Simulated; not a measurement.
Records of electronic-structure calculations.

### linear Tl chain under tension and compression

The cell holds 1 atom: 1 Tl. Cell: a = 7.500 Å, b = 7.500 Å, c = 2.955 Å, α = 90.0°, β = 90.0°, γ = 90.0°. Vacuum lies along a and b. The structure's axis is c.

```
method                           : DFT PBEsol, plane waves, PAW; relaxation of a chain's period (and 2 further levels or steps)
program                          : unnamed code
settings of one run              : cutoff 420 eV, 1×1×30 k-mesh, Fermi-Dirac occupations, smearing width 0.05 eV, collinear spin, starting moments 0.5 μB
cost                             : 11 runs, 3 min in all on 4 threads of Arm Neoverse V2, shared host (the runs of this entry)
notes                            : In doubt: warnings of the run leave room for a lower electronic state (in some of the runs), so energies may not be the lowest and differences between runs may mislead. Values taken over the cell’s volume include its vacuum. The program’s warnings: earlier solves read negative, negative dielectric reading and seeded moment not kept. Spin-orbit coupling is left out. Spin-orbit coupling is left out, which matters for the bands of heavy atoms. No search over magnetic orders was made; another may lie lower. For the perfect chain only parallel moments were started; [rest of the remark cut]
relaxed cell length              : 2.955 Å
conductance at period × 0.88     : 3.00 G₀
conductance at period × 1.0      : 2.29 G₀
conductance at period × 1.13     : 2.00 G₀
conductance at period × 1.3      : 1.98 G₀
absolute moment at period × 0.88 : 0 μB
absolute moment at period × 1.0  : 0.508 μB
absolute moment at period × 1.3  : 0.435 μB
```

In these runs no moment survives at the shortest period, and one is present from a factor of 1.0 on: longer bonds narrow the bands, which favours exchange splitting. The conductance goes from 3.00 G₀ at the shortest period to 1.98 G₀ at the longest, while the magnetic state changes too.

[Logs are printed without paths, hosts, clocks, repeated set-up lines and the standing remarks that a program may print on its own settings, such as how far it seeks lower states.]

[Hosts, paths, dates, database ids (printed as entryN), source tags and the programs' standing remarks are cut or masked in the printed files.]
